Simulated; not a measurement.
Computed results, one entry a study.

```
Stretching the linear Ca chain
1.0
     7.50000    0.00000    0.00000
     0.00000    7.50000    0.00000
     0.00000    0.00000    4.05734
Ca
1
Direct
  0.50000 0.50000 0.00000
# method: DFT PBE, plane waves, PAW; relaxation of a chain's period (and 1 further level or step)
# program: unnamed code
# settings of one run: cutoff 420 eV, 1×1×25 k-mesh, Fermi-Dirac occupations, smearing width 0.05 eV, collinear spin, starting moments 0.5 μB
# cost: 11 runs, 7.5 min in all on 4 threads of Arm Neoverse V2, shared host (the runs of this entry)
# notes: Values taken over the cell’s volume include its vacuum. The program’s warnings: seeded moment not kept. The lead’s cell of one atom keeps the chain straight and evenly spaced; a zigzag or dimerised form may lie lower.
# relaxed cell length: 4.057 Å
# conductance at period × 0.88: 1.23 G₀
# conductance at period × 1.0: 0.101 G₀
# conductance at period × 1.13: 1.1e-4 G₀
# conductance at period × 1.3: 1.2e-8 G₀
# absolute moment at period × 0.88: 5.6e-4 μB
# absolute moment at period × 1.0: 0 μB
# absolute moment at period × 1.3: 0 μB
```

[Logs are printed without paths, hosts, clocks, repeated set-up lines and the standing remarks that a program may print on its own settings, such as how far it seeks lower states.]

[Hosts, paths, dates, database ids (printed as entryN), source tags and the programs' standing remarks are cut or masked in the printed files.]
